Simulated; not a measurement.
**YZnNi in the AlB2 type: electron–phonon coupling and resistivity**

Question: is the lattice of YZnNi in the AlB2 type stable, and if so, what are its coupling constant and resistivity?

Calculated with an electronic-structure code; DFT PBEsol, scalar-relativistic, plane waves, PAW; PAW set soft_1.

Report form: the programs' logs are mostly left out.

The structure was built from a prototype and need not be the compound's stable phase.

## (1) The starting structure

It takes space group P-6m2 (No. 187, hexagonal). Conventional cell: a = 4.021 Å, b = 4.021 Å, c = 4.222 Å, α = 90.00°, β = 90.00°, γ = 120.00°. Y has 6 Ni at 3.14 Å and 6 Zn at 3.14 Å nearest. Nearest to Zn lie 3 Ni at 2.32 Å and 6 Y at 3.14 Å. Ni has 3 Zn at 2.32 Å and 6 Y at 3.14 Å nearest. Farther neighbours are not listed.

## (2) Relaxation

The structure is brought to rest under this functional.

Input file input.yaml:

```yaml
crystal:
  lattice:
    - [4.02078, 0.0, 0.0]
    - [-2.01039, 3.4821, 0.0]
    - [0.0, 0.0, 4.22182]
  atoms:
    - { symbol: "Y", position: [0.0, 0.0, 0.0] }
    - { symbol: Zn, position: [0.33333333, 0.66666667, 0.5] }
    - { symbol: Ni, position: [0.66666667, 0.33333333, 0.5] }
kpoints:
  mp_grid: { grid: [9, 9, 8] }
hamiltonian:
  xc: pbesol
  pseudopotentials: { kind: paw, paw: { folder: soft_1 }, xc_functional: pbe }
scf:
  occupations: { method: gaussian, width: 0.1 }
output:
  forces: true
  stress: true
  eigenvalues: true
relax:
  adjacent_minimum: "off"
  f_tol: 0.005
  max_steps: 80
  cell: { stress_tol: 0.05 }
```

Launch:

```console
dft run input.yaml --threads 4 --pin off --max-ram 12288MiB --backend cpu --events-out ev --progress --plain --runs-dir out
```

Wall time 29 s (4 threads of Intel Xeon Platinum 8375C at 2.90GHz (Ice Lake), shared host); peak memory 0.68 GiB; 1.8 min of CPU time.

This run has no spin polarisation, although Ni can carry a moment.

Relaxation path:

```
step  energy less that of the first step (eV)  largest force component (eV/Å)  pressure (GPa)  volume (Å³)
   1                                   0.0000                          0.0000           -4.41        59.11
   2                                  -0.1606                          0.0000           -1.29        56.14
   3                                  -0.2621                          0.0000            0.85        54.11
   4                                  -0.3117                          0.0000            0.43        53.45
   5                                  -0.3125                          0.0000           -0.07        53.63
   6                                  -0.3125                          0.0000            0.02        53.56
  7*                                  -0.3115                          0.0000            0.02        53.56
```

Relaxation steps marked * repeat the geometry before them on a plane-wave basis chosen anew for their cell, so energy and pressure can jump there.

The run keeps the 12 symmetry operations that it works with, so distortions that break them were not tested.

```
     cell as run  before  after   change
           a (Å)   4.021  4.156   +3.4 %
           b (Å)   4.021  4.156   +3.4 %
           c (Å)   4.222  3.581  -15.2 %
volume (Å³/atom)   19.70  17.85   -9.4 %
```

Final coordinates:

```xyz
3
Lattice="4.1556 0.0000 0.0000 -2.0778 3.5989 0.0000 0.0000 0.0000 3.5813" Properties=species:S:1:pos:R:3 pbc="T T T"
Y     0.0000    0.0000    0.0000
Zn    0.0000    2.3992    1.7907
Ni    2.0778    1.1996    1.7907
```

This step gave:

```yaml
pressure: 0.01626 GPa
volume_per_atom: 17.85 Å³/atom
metallic_on_mesh: yes
gap_on_the_k_mesh: 0 eV
```

The largest force is now zero by symmetry and the largest stress component 0.020 GPa.

## (3) Relaxation

The cell moved far, so the relaxation is started again from the new cell to confirm it.

input.yaml, the sections that differ from step 2:

```yaml
crystal:
  lattice:
    - [4.1556191792, 0.0, 0.0]
    - [-2.0778095896, 3.5988717776, 0.0]
    - [0.0, 0.0, 3.5813224883]
  atoms:
    - { symbol: "Y", position: [0.0, 0.0, 0.0] }
    - { symbol: Zn, position: [0.3333333333, 0.6666666667, 0.5] }
    - { symbol: Ni, position: [0.6666666667, 0.3333333333, 0.5] }
# kpoints, hamiltonian, scf, output, relax: as in step 2
```

It took 4.4 s on 4 threads; peak memory 0.67 GiB; 16 s of CPU time.

Little changed from the start: no atom moved by 0.005 Å and no cell edge by 0.1 %.

This step gave:

* pressure: 0.01625 GPa

The largest force is now zero by symmetry and the largest stress component 0.020 GPa.

## (4) Relaxing tightly for phonons

No force is left; the cell is relaxed once more with another smearing and tight thresholds.

input.yaml, as its differences from that of step 3:

```diff
@@ -15,3 +15,3 @@
 scf:
-  occupations: { method: gaussian, width: 0.1 }
+  occupations: { method: methfessel_paxton, width: 0.2 }
 output:
@@ -22,4 +22,4 @@
   adjacent_minimum: "off"
-  f_tol: 0.005
-  max_steps: 80
-  cell: { stress_tol: 0.05 }
+  f_tol: 0.001
+  max_steps: 60
+  cell: { stress_tol: 0.01 }
```

Run time: 13 s. Hardware: 4 threads; peak memory 0.67 GiB.

The steps of the relaxation:

```
step  energy less that of the first step (eV)  largest force component (eV/Å)  pressure (GPa)  volume (Å³)
   1                                   0.0000                          0.0000           -0.01        53.56
   2                                   0.0000                          0.0000            0.03        53.53
   3                                   0.0000                          0.0000           -0.03        53.55
   4                                   0.0000                          0.0000            0.00        53.54
   5                                   0.0000                          0.0000            0.00        53.54
```

The log counts 1 steps on a newly chosen plane-wave basis, not all of them marked here; energy and pressure can jump at such steps.

```
conventional cell, symmetrised  before  after  change
                         a (Å)   4.156  4.158  +0.0 %
                         b (Å)   4.156  4.158  +0.0 %
                         c (Å)   3.581  3.576  -0.1 %
              volume (Å³/atom)   17.85  17.85  -0.0 %
```

The relaxed structure:

```
Y Zn Ni
1.0
     4.15758    0.00000    0.00000
    -2.07879    3.60057    0.00000
     0.00000    0.00000    3.57633
Y Zn Ni
1 1 1
Direct
  0.00000 0.00000 0.00000
  0.33333 0.66667 0.50000
  0.66667 0.33333 0.50000
```

Numbers from this step:

```yaml
pressure: -2.06e-4 GPa
```

The largest force is now zero by symmetry and the largest stress component 2.3e-4 GPa, small enough for phonons.

## (5) Lattice stability: q 2×2×2, k 4×4×4

Couplings are defined for a stable lattice alone, so phonons come first.

Input file input.yaml:

```yaml
crystal:
  lattice:
    - [4.1575796461, 0.0, 0.0]
    - [-2.078789823, 3.6005695918, 0.0]
    - [0.0, 0.0, 3.5763331]
  atoms:
    - { symbol: "Y", position: [0.0, 0.0, 0.0] }
    - { symbol: Zn, position: [0.3333333333, 0.6666666667, 0.5] }
    - { symbol: Ni, position: [0.6666666667, 0.3333333333, 0.5] }
kpoints:
  mp_grid: { grid: [4, 4, 4] }
hamiltonian:
  xc: pbesol
  pseudopotentials: { kind: paw, paw: { folder: soft_1 }, xc_functional: pbe }
scf:
  occupations: { method: methfessel_paxton, width: 0.2 }
output:
  eigenvalues: true
phonons:
  method: dfpt
  qmesh: [2, 2, 2]
  temperatures: { t_max: 1000, t_step: 50 }
  qpath:
    path:
      - [[0.0, 0.0, 0.0], [0.5, 0.0, 0.0], [0.33333333, 0.33333333, 0.0], [0.0, 0.0, 0.0], [0.0, 0.0, 0.5], [0.5, 0.0, 0.5], [0.33333333, 0.33333333, 0.5], [0.0, 0.0, 0.5]]
      - [[0.5, 0.0, 0.5], [0.5, 0.0, 0.0]]
      - [[0.33333333, 0.33333333, 0.5], [0.33333333, 0.33333333, 0.0]]
    npoints: 10
```

Wall time 25 s (4 threads); peak memory 0.81 GiB.

Numbers from this step:

| Item | Value |
| --- | --- |
| zero point energy | 0.07900 eV/cell |
| share of imaginary modes in the plain interpolation between solved wavevectors | 0 |
| highest frequency, solved or plainly interpolated | 242.6 cm⁻¹ |
| Debye temperature (second moment) | 285 K |

Solved on the 2×2×2 mesh alone; all other wavevectors are interpolated. Phonon branches along the path, in cm⁻¹:

```
    point  branch 1  branch 2  branch 3  branch 4  branch 5  branch 6  branch 7  branch 8  branch 9
        Γ         0         0         0       125       156       156       174       238       238
  halfway        51        53       100       115       145       156       165       231       237
        M        74        83       107       129       132       150       174       216       236
  halfway        84        85       112       123       130       144       179       212       238
        K        85        98       116       127       127       129       186       207       239
  halfway        60        61       107       113       143       157       162       227       238
        Γ         0         0         0       125       156       156       174       238       238
  halfway        52        52        64       116       142       142       168       236       236
        A        70       100       100       105       105       125       157       234       234
  halfway        49        85       108       116       121       152       166       227       234
        L         5        79       114       127       138       166       180       218       234
  halfway        27        70       107       128       153       167       180       206       239
        H        45        56       103       130       168       169       184       190       243
  halfway        46        80       106       119       131       156       168       223       236
        A        70       100       100       105       105       125       157       234       234
jump to L         5        79       114       127       138       166       180       218       234
  halfway        65        86        93       132       139       155       178       216       235
        M        74        83       107       129       132       150       174       216       236
jump to H        45        56       103       130       168       169       184       190       243
  halfway        70        80       105       114       154       159       185       200       240
        K        85        98       116       127       127       129       186       207       239
```

Lowest modes at the softest wavevector of the mesh. Modes at q = (0.500, 0.500, 0.500), with each element's share of the kinetic energy:

```
mode  frequency (cm⁻¹)  Y %  Zn %  Ni %
   1               4.6   33    30    37
   2              78.7   16    22    63
   3             114.5    0    46    54
   4             126.6  100     0     0
   5             137.5   61    35     4
   6             165.5   51    49     0
```

Displacements in mode 1 (4.6 cm⁻¹), the largest set to 1, in the home cell:
```
Y1  -0.67  0.39  0.00
Zn2  0.00  0.00  0.85
Ni3  0.00  0.00 -1.00
```

Displacements in mode 4 (126.6 cm⁻¹), the largest set to 1, in the home cell:
```
Y1  0.58 1.00 0.00
Zn2 0.00 0.00 0.00
Ni3 0.00 0.00 0.00
```

Among the solved wavevectors the lowest mode, translations apart, is 4.6 cm⁻¹, so these are real on this k mesh.

(Continued in part 2 of 2.)

[Logs are printed without paths, hosts, clocks, repeated set-up lines and the standing remarks that a program may print on its own settings, such as how far it seeks lower states.]

[Hosts, paths, dates, database ids (printed as entryN), source tags and the programs' standing remarks are cut or masked in the printed files.]
